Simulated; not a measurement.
**Offsets and T(E) for GaN/AlN**

Wanted: offsets, T(E) and decay with thickness for GaN/AlN. The lead is GaN zinc blende(001) and the layer set into it AlN zinc blende(001), on a common net of side 3.111 Å (-3.3 % and +0.0 % against typed lattice constants near PBE's). Layer spacings come from each crystal relaxed along the normal on that net, and the joins take bond lengths estimated from both crystals. The first steps treat the bulk crystals alone. PBEsol has lattice constants of its own, so the true strain differs. A measured valence offset exists (0.60 eV, GaN higher) and is compared at the end.

Calculated with an electronic-structure code; PBEsol DFT, plane waves, PAW files, in the first sound run; inputs show where later runs differ.

Report form: the programs' logs are mostly left out.

## (1) The starting structure

Symmetry: I-4m2, No. 119, tetragonal system. Conventional cell: a = 3.111 Å, b = 3.111 Å, c = 4.655 Å, α = 90.00°, β = 90.00°, γ = 90.00°. Nearest to Ga lie 4 N at 1.94 Å. Nearest to N lie 4 Ga at 1.94 Å. Farther neighbours and most contacts between anions are not listed.

## (2) Relaxing along the normal, strain -0.0331, crystal GaN zinc blende(001)

The crystal is held to the common net and relaxed along the normal.

File input.yaml:

```yaml
crystal:
  lattice:
    - [3.111, 0.0, 0.0]
    - [0.0, 3.111, 0.0]
    - [0.0, 0.0, 4.6552671252]
  atoms:
    - { symbol: Ga, position: [0.0, 0.0, 0.0] }
    - { symbol: "N", position: [0.5, 0.0, 0.25] }
    - { symbol: Ga, position: [0.5, 0.5, 0.5] }
    - { symbol: "N", position: [0.0, 0.5, 0.75] }
kpoints:
  mp_grid: { grid: [8, 8, 6] }
scf:
  occupations: { method: fixed }
  max_iter: 120
hamiltonian:
  xc: pbesol
output: {}
relax:
  f_tol: 0.01
  max_steps: 40
  cell: { fix: [a, b, angles] }
```

On the command line:

```
$ dft run input.yaml --threads 8 --pin off --max-ram 16384MiB --backend cpu --events-out ev --progress --plain --runs-dir out
```

Wall time 6.7 s (8 threads of Arm Neoverse N1, shared host); peak memory 0.45 GiB.

Relaxation path:

| step | energy less that of the first step (eV) | largest force component (eV/Å) | pressure (GPa) | volume (Å³) |
| --- | --- | --- | --- | --- |
| 1 | 0.0000 | 0.0000 | 1.68 | 45.06 |
| 2 | -0.0061 | 0.0000 | 3.24 | 44.72 |
| 3 | -0.0073 | 0.0000 | 4.07 | 44.55 |
| 4* | -0.0058 | 0.0000 | 4.03 | 44.55 |
| 5 | -0.0058 | 0.0000 | 4.07 | 44.54 |
| 6* | -0.0057 | 0.0000 | 4.07 | 44.54 |

Relaxation steps marked * repeat the geometry before them on a plane-wave basis chosen anew for their cell, so energy and pressure can jump there.

The run keeps the 16 symmetry operations that it works with, so distortions that break them were not tested.

| conventional cell, symmetrised | before | after | change |
| --- | --- | --- | --- |
| a (Å) | 3.111 | 3.111 | +0.0 % |
| b (Å) | 3.111 | 3.111 | +0.0 % |
| c (Å) | 4.655 | 4.602 | -1.1 % |
| volume (Å³/atom) | 11.26 | 11.13 | -1.1 % |

Final coordinates:

```cif
data_structure
_symmetry_space_group_name_H-M 'P 1'
_symmetry_Int_Tables_number 1
_cell_length_a 3.1110
_cell_length_b 3.1110
_cell_length_c 4.6020
_cell_angle_alpha 90.000
_cell_angle_beta 90.000
_cell_angle_gamma 90.000
_cell_volume 44.54
loop_
_atom_site_label
_atom_site_type_symbol
_atom_site_fract_x
_atom_site_fract_y
_atom_site_fract_z
_atom_site_occupancy
Ga1 Ga 0.00000 0.00000 0.00000 1
N2 N 0.50000 0.00000 0.25000 1
Ga3 Ga 0.50000 0.50000 0.50000 1
N4 N 0.00000 0.50000 0.75000 1
```

Numbers from this step:

```yaml
free_energy: -8245.6328 eV
fermi_energy: 10.01 eV
pressure: 4.073 GPa
```

The cell shrank by 1.1 % in volume.

## (3) The bulk crystal and its band edges, strain -0.0331, crystal GaN zinc blende(001)

The band edges of this cell are searched, off the mesh as well.

Edit input.yaml of step 2 so:

```diff
@@ -4,3 +4,3 @@
     - [0.0, 3.111, 0.0]
-    - [0.0, 0.0, 4.6552671252]
+    - [0.0, 0.0, 4.6020195431]
   atoms:
@@ -12,2 +12,3 @@
   mp_grid: { grid: [8, 8, 6] }
+  band_path: { path: [VBM, CBM], npoints: 24 }
 scf:
@@ -17,6 +18,7 @@
   xc: pbesol
-output: {}
-relax:
-  f_tol: 0.01
-  max_steps: 40
-  cell: { fix: [a, b, angles] }
+output:
+  eigenvalues: true
+checkpoint:
+  write: GaN.run
+  compress: false
+  write_wavefunctions: false
```

It took 3.5 s on 8 threads; peak memory 0.43 GiB; 23 s of CPU time.

This step gave:

```
gap on the k-mesh   : 1.754 eV
gap on path         : 1.754 eV, by band count; negative where bands overlap
edge places on path : 0, 0 1/A along the path
```

Levels at VBM (eV): -6.71, -2.67, -2.67, -0.23, 0.00, 0.00, 1.75, 3.37, 7.12.

The searched edges give 1.75 eV, as on the mesh.

## (4) Relaxing along the normal, strain -0.0001, crystal AlN zinc blende(001)

System of this step: AlN. Symmetry: F-43m, No. 216, cubic system. The conventional cell has a = 4.400 Å, b = 4.400 Å, c = 4.400 Å, α = 90.00°, β = 90.00°, γ = 90.00°. Nearest to Al lie 4 N at 1.91 Å. Nearest to N lie 4 Al at 1.91 Å. Farther neighbours and most contacts between anions are not listed.

File input.yaml:

```yaml
crystal:
  lattice:
    - [3.111, 0.0, 0.0]
    - [0.0, 3.111, 0.0]
    - [0.0, 0.0, 4.4002671252]
  atoms:
    - { symbol: Al, position: [0.0, 0.0, 0.0] }
    - { symbol: "N", position: [0.5, 0.0, 0.25] }
    - { symbol: Al, position: [0.5, 0.5, 0.5] }
    - { symbol: "N", position: [0.0, 0.5, 0.75] }
kpoints:
  mp_grid: { grid: [8, 8, 6] }
scf:
  occupations: { method: fixed }
  max_iter: 120
hamiltonian:
  xc: pbesol
output: {}
relax:
  f_tol: 0.01
  max_steps: 40
  cell: { fix: [a, b, angles] }
```

Run time: 4 s. Hardware: 8 threads; peak memory 0.38 GiB; 24 s of CPU time.

Step by step:

| step | energy less that of the first step (eV) | largest force component (eV/Å) | pressure (GPa) | volume (Å³) |
| --- | --- | --- | --- | --- |
| 1 | 0.0000 | 0.0000 | -2.95 | 42.59 |
| 2 | -0.0040 | 0.0000 | -1.83 | 42.34 |
| 3 | -0.0055 | 0.0000 | -0.89 | 42.15 |
| 4* | -0.0043 | 0.0000 | -0.94 | 42.15 |
| 5 | -0.0043 | 0.0000 | -0.88 | 42.13 |
| 6* | -0.0043 | 0.0000 | -0.88 | 42.13 |

Relaxation steps marked * repeat the geometry before them on a plane-wave basis chosen anew for their cell, so energy and pressure can jump there.

The run keeps the 16 symmetry operations that it works with, so distortions that break them were not tested.

| cell as run | before | after | change |
| --- | --- | --- | --- |
| a (Å) | 3.111 | 3.111 | +0.0 % |
| b (Å) | 3.111 | 3.111 | +0.0 % |
| c (Å) | 4.400 | 4.353 | -1.1 % |
| volume (Å³/atom) | 10.65 | 10.53 | -1.1 % |

The relaxed structure:

```xyz
4
Lattice="3.1110 0.0000 0.0000 0.0000 3.1110 0.0000 0.0000 0.0000 4.3532" Properties=species:S:1:pos:R:3 pbc="T T T"
Al    0.0000    0.0000    0.0000
N     1.5555    0.0000    1.0883
Al    1.5555    1.5555    2.1766
N     0.0000    1.5555    3.2649
```

This step gave:

| Property | Result |
| --- | --- |
| free energy | -1811.8258 eV |
| Fermi energy | 6.787 eV |
| pressure | -0.8812 GPa |

The cell shrank by 1.1 % in volume.

## (5) The bulk crystal and its band edges, strain -0.0001, crystal AlN zinc blende(001)

The band edges of the next crystal.

Edit input.yaml of step 4 so:

```diff
@@ -4,3 +4,3 @@
     - [0.0, 3.111, 0.0]
-    - [0.0, 0.0, 4.4002671252]
+    - [0.0, 0.0, 4.3532397849]
   atoms:
@@ -12,2 +12,3 @@
   mp_grid: { grid: [8, 8, 6] }
+  band_path: { path: [VBM, CBM], npoints: 24 }
 scf:
@@ -17,6 +18,7 @@
   xc: pbesol
-output: {}
-relax:
-  f_tol: 0.01
-  max_steps: 40
-  cell: { fix: [a, b, angles] }
+output:
+  eigenvalues: true
+checkpoint:
+  write: AlN.run
+  compress: false
+  write_wavefunctions: false
```

The job ended after 2.7 s (8 threads; peak memory 0.34 GiB).

This step gave:

```yaml
gap_on_the_k_mesh: 3.130 eV
gap_on_path: 3.130 eV, by band count; negative where bands overlap
```

Levels at VBM (eV): -4.87, -1.86, -1.86, -0.04, -0.04, 0.00, 3.13, 3.99.

The searched edges give 3.13 eV, as on the mesh.

## (6) T(E) of the stack, stack GaN 16 / AlN 2, barrier thickness 2.22 Å

This step: PBEsol DFT, plane waves, PAW files; ballistic transmission by layer matching, the first crystal as both leads.

System of this step: GaN (16) / AlN (2). The cell holds 18 atoms: 8 Ga, 9 N and 1 Al. Cell: a = 3.111 Å, b = 3.111 Å, c = 20.702 Å, α = 85.7°, β = 85.7°, γ = 90.0°. Regions: 0: GaN, 16 atoms (8 Ga and 8 N); 1: AlN, 2 atoms (1 Al and 1 N). The structure's axis is c.

The layer is set into the first crystal, whose middle serves as both leads. T(E) is solved over a window about the lead's gap, at the wavevectors (0, 0).

File input.yaml:

```yaml
crystal:
  lattice:
    - [3.111, 0.0, 0.0]
    - [0.0, 3.111, 0.0]
    - [1.5555, 1.5555, 20.5852240938]
  atoms:
    - { symbol: Ga, position: [0.0, 0.0, 0.0] }
    - { symbol: "N", position: [0.4720550799, -0.0279449201, 0.0558898402] }
    - { symbol: Ga, position: [0.4441101598, 0.4441101598, 0.1117796805] }
    - { symbol: "N", position: [-0.0838347604, 0.4161652396, 0.1676695207] }
    - { symbol: Ga, position: [-0.1117796805, -0.1117796805, 0.2235593609] }
    - { symbol: "N", position: [0.3602753994, -0.1397246006, 0.2794492012] }
    - { symbol: Ga, position: [0.3323304793, 0.3323304793, 0.3353390414] }
    - { symbol: "N", position: [-0.1956144408, 0.3043855592, 0.3912288816] }
    - { symbol: Ga, position: [-0.2235593609, -0.2235593609, 0.4471187219] }
    - { symbol: "N", position: [0.2484957189, -0.2515042811, 0.5030085621] }
    - { symbol: Ga, position: [0.2205507988, 0.2205507988, 0.5588984023] }
    - { symbol: "N", position: [-0.3073941213, 0.1926058787, 0.6147882426] }
    - { symbol: Ga, position: [-0.3353390414, -0.3353390414, 0.6706780828] }
    - { symbol: "N", position: [0.1367160385, -0.3632839615, 0.726567923] }
    - { symbol: Ga, position: [0.1087711184, 0.1087711184, 0.7824577633] }
    - { symbol: "N", position: [-0.4191738018, 0.0808261982, 0.8383476035] }
    - { symbol: Al, position: [-0.4461618912, -0.4461618912, 0.8923237824] }
    - { symbol: "N", position: [0.0274038582, -0.4725961418, 0.9451922837] }
kpoints:
  mp_grid: { grid: [8, 8, 1] }
scf:
  occupations: { method: fixed }
  max_iter: 120
hamiltonian:
  xc: pbesol
output:
  eigenvalues: true
  transmission:
    leads: [[7, 9]]
    kpoints: [[0.0, 0.0]]
    e_range: [-1.5, 3.8]
    de: 0.07
  write_potential: true
  write_density: true
  volumetric_format: npy
```

It took 20 s on 8 threads; peak memory 1.3 GiB.

A gap read on the k-mesh alone can miss the band edges.

This step gave:

```yaml
free_energy: -33888.4309 eV
fermi_energy: 9.718 eV
gap_on_the_k_mesh: 1.921 eV
potential_step_in_the_lower_lead: 1.3 meV
slowest_decay_in_the_lead_at_its_filling_level: 0.1482 Å⁻¹
```

One spin. Transmission, mean over the listed wavevectors against energy, zero at the highest filled level on the SCF mesh:

energy (eV), transmission, mean over the listed wavevectors and a bar:
```
    -1.50       2.19 ##############################
    -1.29       2.12 #############################
    -1.15       2.08 ############################
    -0.94       1.99 ###########################
    -0.80       1.92 ##########################
    -0.59       1.78 ########################
    -0.38       1.54 #####################
    -0.24       1.18 ################
    -0.03       0.27 ####
     0.11       0.00 
     0.32       0.00 
     0.46       0.00 
     0.67       0.00 
     0.88       0.00 
     1.02       0.00 
     1.23       0.00 
     1.37       0.00 
     1.58       0.00 
     1.79       0.00 
     1.93       0.57 ########
     2.14       0.77 ##########
     2.28       0.81 ###########
     2.49       0.85 ############
     2.63       0.87 ############
     2.84       0.88 ############
     2.91       0.88 ############
     3.05       0.87 ############
     3.19       0.78 ###########
     3.40       0.97 #############
     3.54       1.42 ####################
     3.75       1.72 ########################
```

Lower lead, k parallel (0, 0); values up to 1.5 1/Å, a degenerate pair printed once or twice; energies at which all values exceed this have no row. Table of Im kz of the slowest decaying states by energy, zero at the highest filled level on the SCF mesh:

| energy (eV) | decay 1 (Å⁻¹) | decay 2 (Å⁻¹) | decay 3 (Å⁻¹) | decay 4 (Å⁻¹) |
| --- | --- | --- | --- | --- |
| -1.5000 | 1.05 | - | - | - |
| -1.2200 | 1.01 | - | - | - |
| -1.0100 | 0.979 | - | - | - |
| -0.7300 | 0.941 | - | - | - |
| -0.5200 | 0.913 | - | - | - |
| -0.2400 | 0.875 | - | - | - |
| -0.0300 | 0.0771 | 0.847 | - | - |
| 0.2500 | 0.123 | 0.201 | 0.201 | 0.809 |
| 0.5300 | 0.143 | 0.308 | 0.308 | 0.770 |
| 0.7400 | 0.149 | 0.363 | 0.363 | 0.741 |
| 1.0200 | 0.146 | 0.421 | 0.421 | 0.701 |
| 1.2300 | 0.136 | 0.456 | 0.456 | 0.669 |
| 1.5100 | 0.108 | 0.495 | 0.495 | 0.626 |
| 1.7200 | 0.0646 | 0.520 | 0.520 | 0.592 |
| 2.0000 | 0.543 | 0.548 | 0.548 | 1.48 |
| 2.2800 | 0.489 | 0.572 | 0.572 | 1.42 |
| 2.4900 | 0.444 | 0.588 | 0.588 | 1.37 |
| 2.7700 | 0.375 | 0.606 | 0.606 | 1.32 |
| 2.9800 | 0.313 | 0.617 | 0.617 | 1.28 |
| 3.2600 | 0.196 | 0.630 | 0.630 | 1.23 |
| 3.4700 | 0.639 | 0.639 | 1.19 | - |
| 3.7500 | 0.648 | 0.648 | 1.14 | - |

Lower lead, k parallel (0, 0). Table of Re kz of states that move upwards by energy, zero at the highest filled level on the SCF mesh:

| energy (eV) | channel 1 (Å⁻¹) | channel 2 (Å⁻¹) | channel 3 (Å⁻¹) |
| --- | --- | --- | --- |
| -1.5000 | -0.713 | -0.713 | -0.321 |
| -1.2200 | -0.620 | -0.620 | -0.272 |
| -1.0100 | -0.551 | -0.551 | -0.235 |
| -0.7300 | -0.458 | -0.458 | -0.181 |
| -0.5200 | -0.383 | -0.383 | -0.137 |
| -0.2400 | -0.267 | -0.267 | -0.0570 |
| -0.0300 | -0.144 | -0.144 | - |
| 0.2500 | - | - | - |
| 0.5300 | - | - | - |
| 0.7400 | - | - | - |
| 1.0200 | - | - | - |
| 1.2300 | - | - | - |
| 1.5100 | - | - | - |
| 1.7200 | - | - | - |
| 2.0000 | 0.0948 | - | - |
| 2.2800 | 0.161 | - | - |
| 2.4900 | 0.203 | - | - |
| 2.7700 | 0.255 | - | - |
| 2.9800 | 0.294 | - | - |
| 3.2600 | 0.345 | - | - |
| 3.4700 | -1.27 | 0.384 | - |
| 3.7500 | -1.09 | 0.440 | - |

At the listed wavevectors the lead's channels close after +0.04 eV and open again at +1.86 eV (grid energies). At +2.06 eV, 0.2 eV over the upper of these grid energies, the mean transmission is 0.72, and at -0.16 eV it is 0.53. In the worse lead the potential repeats within 1.3 meV, which the program lets pass.

## (7) T(E) of the stack, stack GaN 16 / AlN 4, barrier thickness 4.39 Å

System of this step: GaN (16) / AlN (4). The cell holds 20 atoms: 8 Ga, 10 N and 2 Al. Cell: a = 3.111 Å, b = 3.111 Å, c = 22.762 Å, α = 90.0°, β = 90.0°, γ = 90.0°. Regions: 0: GaN, 16 atoms (8 Ga and 8 N); 1: AlN, 4 atoms (2 Al and 2 N). The structure's axis is c.

A thicker layer on the same net, with the same lead.

File input.yaml:

```yaml
crystal:
  lattice:
    - [3.111, 0.0, 0.0]
    - [0.0, 3.111, 0.0]
    - [0.0, 0.0, 22.7618439862]
  atoms:
    - { symbol: Ga, position: [0.0, 0.0, 0.0] }
    - { symbol: "N", position: [0.5, 0.0, 0.0505453287] }
    - { symbol: Ga, position: [0.5, 0.5, 0.1010906574] }
    - { symbol: "N", position: [0.0, 0.5, 0.1516359861] }
    - { symbol: Ga, position: [0.0, 0.0, 0.2021813147] }
    - { symbol: "N", position: [0.5, 0.0, 0.2527266434] }
    - { symbol: Ga, position: [0.5, 0.5, 0.3032719721] }
    - { symbol: "N", position: [0.0, 0.5, 0.3538173008] }
    - { symbol: Ga, position: [0.0, 0.0, 0.4043626295] }
    - { symbol: "N", position: [0.5, 0.0, 0.4549079582] }
    - { symbol: Ga, position: [0.5, 0.5, 0.5054532869] }
    - { symbol: "N", position: [0.0, 0.5, 0.5559986155] }
    - { symbol: Ga, position: [0.0, 0.0, 0.6065439442] }
    - { symbol: "N", position: [0.5, 0.0, 0.6570892729] }
    - { symbol: Ga, position: [0.5, 0.5, 0.7076346016] }
    - { symbol: "N", position: [0.0, 0.5, 0.7581799303] }
    - { symbol: Al, position: [0.0, 0.0, 0.806994593] }
    - { symbol: "N", position: [0.5, 0.0, 0.8548075008] }
    - { symbol: Al, position: [0.5, 0.5, 0.9026204085] }
    - { symbol: "N", position: [0.0, 0.5, 0.9504333162] }
kpoints:
  mp_grid: { grid: [8, 8, 1] }
scf:
  occupations: { method: fixed }
  max_iter: 120
hamiltonian:
  xc: pbesol
output:
  eigenvalues: true
  transmission:
    leads: [[7, 9]]
    kpoints: [[0.0, 0.0]]
    e_range: [-1.5, 3.8]
    de: 0.07
  write_potential: true
  write_density: true
  volumetric_format: npy
  elf: true
```

Elapsed: 19 s, on 8 threads; peak memory 1.3 GiB.

This step gave:

```yaml
free_energy: -34794.3451 eV
fermi_energy: 9.519 eV
gap_on_the_k_mesh: 1.995 eV
potential_step_in_the_lower_lead: 1.4 meV
```

One spin. The transmission, mean over the listed wavevectors by energy, zero at the highest filled level on the SCF mesh:

| energy (eV) | transmission, mean over the listed wavevectors |
| --- | --- |
| -1.5000 | 1.95 |
| -1.2200 | 1.44 |
| -1.0100 | 1.15 |
| -0.7300 | 0.879 |
| -0.5200 | 0.711 |
| -0.2400 | 0.368 |
| -0.0300 | 0.0281 |
| 0.2500 | 0 |
| 0.5300 | 0 |
| 0.7400 | 0 |
| 1.0200 | 0 |
| 1.2300 | 0 |
| 1.5100 | 0 |
| 1.7200 | 0 |
| 2.0000 | 0.278 |
| 2.2800 | 0.485 |
| 2.4900 | 0.574 |
| 2.7700 | 0.658 |
| 2.9800 | 0.714 |
| 3.2600 | 0.763 |
| 3.4700 | 0.908 |
| 3.7500 | 1.58 |

Electrostatic potential energy in the ca plane at fractional y = 0.000, with atoms of Ga and N and Al within 0.2 Å of it. With pseudopotentials it is smooth inside the atoms' cores, unlike the true potential.

Ten even steps from '0' (-43 eV) to '9' (14 eV), each cell a mean:
```
55699999997555579999999655568999999855556999
56889999998655789999999865678999999976568899
88535999999888733799999988863489999998885359
97101799999999500389999999820059999999971017
97202899999999610599999999840169999999972028
77768999999877777899999877776799999987777689
55799999998555689999999755568999999865557999
55689999997555579999998655558999999855556899
```
Columns run along c (16.0 Å, from fractional 0.00 to 0.70 of the cell; values clipped at the 3rd and 97th percentile), rows up along a (3.1 Å). Atoms in or near the plane, at fractional coordinates: Ga at (0.00, 0.00), N at (0.05, 0.50), Ga at (0.20, 0.00), N at (0.25, 0.50), Ga at (0.40, 0.00), N at (0.45, 0.50), Ga at (0.61, 0.00), N at (0.66, 0.50).

Valence density in the ca plane at fractional y = 0.000, with atoms of Ga and N and Al within 0.2 Å of it. It is the smooth field of the valence electrons, not physical close to the nuclei.

Ten steps, logarithmic in the rise over the least value, from '0' (0 e/Å³) to '9' (37 e/Å³), each cell a mean:
```
85210000001487410000000268721000000137852100
32221000000133221100000123222110000012322210
12343100000011244210000001234321000000123431
13454210000001345420000000245431000000124542
12444200000001344310000001234431000000124442
12232100000112232210000011223210000001122321
53210000001355311000000145421100000024532100
96200000001599510000000279831000000138962000
```
Columns run along c (16.0 Å, from fractional 0.00 to 0.70 of the cell), rows up along a (3.1 Å). Atoms in or near the plane, at fractional coordinates: Ga at (0.00, 0.00), N at (0.05, 0.50), Ga at (0.20, 0.00), N at (0.25, 0.50), Ga at (0.40, 0.00), N at (0.45, 0.50), Ga at (0.61, 0.00), N at (0.66, 0.50).

ELF in the ca plane at fractional y = 0.000, with atoms of Ga and N and Al within 0.2 Å of it. It is the smooth field of the valence electrons, not physical close to the nuclei.

Values, 5 rows by 16 columns, each cell a mean:
```
0.06 0.13 0.11 0.30 0.20 0.06 0.16 0.13 0.35 0.08 0.11 0.07 0.48 0.24 0.07 0.16
0.26 0.08 0.26 0.69 0.59 0.09 0.13 0.48 0.70 0.33 0.07 0.36 0.78 0.64 0.11 0.16
0.37 0.05 0.31 0.54 0.63 0.12 0.09 0.60 0.47 0.44 0.06 0.41 0.54 0.68 0.17 0.12
0.19 0.10 0.22 0.63 0.50 0.07 0.16 0.37 0.69 0.24 0.08 0.27 0.81 0.55 0.09 0.18
0.03 0.14 0.09 0.20 0.11 0.06 0.15 0.11 0.21 0.04 0.12 0.04 0.27 0.13 0.07 0.13
```
Columns run along c (16.0 Å, from fractional 0.30 to 1.00 of the cell), rows up along a (3.1 Å). Atoms in or near the plane, at fractional coordinates: Ga at (0.40, 0.00), N at (0.45, 0.50), Ga at (0.61, 0.00), N at (0.66, 0.50), Al at (0.81, 0.00), N at (0.85, 0.50).

At the listed wavevectors the lead's channels close after +0.04 eV and open again at +1.86 eV (grid energies). At +2.06 eV, 0.2 eV over the upper of these grid energies, the mean transmission is 0.34, and at -0.16 eV it is 0.12. In the worse lead the potential repeats within 1.4 meV, which the program lets pass.

(Continued in part 2 of 3.)

[Logs are printed without paths, hosts, clocks, repeated set-up lines and the standing remarks that a program may print on its own settings, such as how far it seeks lower states.]

[Hosts, paths, dates, database ids (printed as entryN), source tags and the programs' standing remarks are cut or masked in the printed files.]
